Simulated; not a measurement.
Records of electronic-structure calculations.

```json
{"subject": "Work function of Pb(111): what the settings cost and change", "lattice_ang": [[3.5002, 0.0, 0.0], [1.7501, 3.0312, 0.0], [0.0, 0.0, 35.1473]], "atoms": [["Pb", 0.0, 0.0, 0.2561], ["Pb", 0.3333, 0.3333, 0.3374], ["Pb", 0.6667, 0.6667, 0.4187], ["Pb", 0.0, 0.0, 0.5], ["Pb", 0.3333, 0.3333, 0.5813], ["Pb", 0.6667, 0.6667, 0.6626], ["Pb", 0.0, 0.0, 0.7439]], "method": "plane-wave DFT, PBE, built-in PAW (and 8 further levels or steps)", "program": "unnamed code", "settings_of_one_run": "metal Pb, face 111, setting PBE, built-in PAW (420 eV)", "cost": "11 runs, 24 min in all on 4 threads of Arm Neoverse N1, shared host (the runs of this entry)", "notes": "The program’s warnings: xc potential rough in thin density. The ladder’s slabs use the tabulated experimental lattice constant (two decimals; a low-temperature value for the alkali metals).", "results": {"work_function_pbe_dft_paw_420_ev": "3.675 eV", "work_function_lda_dft_paw_420_ev": "3.996 eV", "work_function_rpbe_dft_paw_420_ev": "3.524 eV", "work_function_r2scan_dft_paw_500_ev": "3.703 eV", "work_function_lda_norm_conserving_762_ev": "4.002 eV", "work_function_pbe_all_layers_relaxed": "3.719 eV", "work_function_pbe_with_spin_orbit_coupling_420_ev": "3.714 eV"}}
```

[Logs are printed without paths, hosts, clocks, repeated set-up lines and the standing remarks that a program may print on its own settings, such as how far it seeks lower states.]

[Hosts, paths, dates, database ids (printed as entryN), source tags and the programs' standing remarks are cut or masked in the printed files.]

[Maps of the electrostatic potential energy from the program leave out the sawtooth potential of an applied field or a dipole correction, so their vacuum need not be flat; planar profiles and work functions include it.]
